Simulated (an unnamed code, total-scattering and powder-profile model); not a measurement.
**The PDF of ZnBi2Ru2**

Space group Cmmm (no. 65), a = 4.4625 Å, b = 13.3748 Å, c = 3.4858 Å.

```csv
site,atom,x,y,z
4j,Bi,0,0.3595,1/2
4i,Ru,0,0.1893,0
2a,Zn,0,0,0
```

The structure is made up (other elements in a known structure type) and was relaxed with DFT (PBE) in that symmetry; it need not be stable.

G(r) = 4πr[ρ(r) − ρ₀] is calculated in real space: each pair gives a Gaussian of variance (Ui + Uj)(1 − δ₂/r² + Qbroad²r²) and weight bi bj/⟨b⟩², damped by exp(−(Qdamp r)²/2) and cut at Qmax. Settings: X-ray weights (bi = Z), Uiso Bi 0.0089, Ru 0.0093, Zn 0.0131 Å², Qmax 24 Å⁻¹, Qdamp 0.04 Å⁻¹, Qbroad 0.017 Å⁻¹, δ₂ 1 Å², r up to 10.0 Å.

Predict G(r) up to 10 Å.

| maximum (Å) | G (Å⁻²) | heaviest pairs near it |
| --- | --- | --- |
| 2.88 | 4.4 | Bi–Ru 2.867 to 2.906 Å, 6 per Bi on average |
| 3.48 | 2.1 | Bi–Zn 3.398 Å, 4 per Bi on average; Bi–Bi 3.486 Å, 2 per Bi on average; Ru–Ru 3.486 Å, 2 per Ru on average |

Weights bi bj/⟨b⟩² an atom pair: Bi–Bi 2.14, Bi–Ru 1.13, Bi–Zn 0.77, Ru–Ru 0.60, Ru–Zn 0.41, Zn–Zn 0.28.

Further pairs under 3.3 Å, not among the heaviest above: Ru–Zn 2.532 Å, 1 per Ru; Ru–Ru 2.759 Å, 2 per Ru.

Maxima of clear prominence from the shortest distance on, r in Å (G in Å⁻²): 2.88 (4.4), 3.48 (2.1), 4.45 (-0.2), 5.18 (3.4), 5.72 (2.7), 7.07 (2.7), 7.87 (2.5), 9.05 (0.3), 9.49 (0.5).

Partial contributions at the maxima (each with its share of the baseline):

```
r (Å)  Bi-Bi  Bi-Ru  Bi-Zn  Ru-Ru  Ru-Zn  Zn-Zn
 2.90   -0.6    5.2   -0.2    0.1   -0.1    0.0
 3.50    1.4   -0.8    1.3    0.2   -0.1    0.1
 4.45    0.2   -1.0   -0.3    0.7    0.2    0.0
 5.20    1.0    2.3    0.2   -0.2    0.1    0.0
 5.70    1.1    1.6   -0.3    0.1    0.1    0.1
 7.05    0.9    1.0    0.8    0.3   -0.3    0.1
 7.85    2.9   -0.4   -0.6    0.5   -0.1    0.1
 9.05   -0.4    1.4   -0.1   -0.2   -0.3    0.0
 9.50    0.3    0.5   -0.5    0.2   -0.1    0.0
```

Cost of the run (unnamed code, cell relaxation, PBE, ZnBi2Ru2, 5 atoms, k-mesh 7×7×7, cutoff 420 eV): 76 s of wall time on 4 threads of Intel Xeon Platinum 8488C (Sapphire Rapids), shared host.

[Logs are printed without paths, hosts, clocks, repeated set-up lines and the standing remarks that a program may print on its own settings, such as how far it seeks lower states.]

[A formula made up here can match a known compound.]
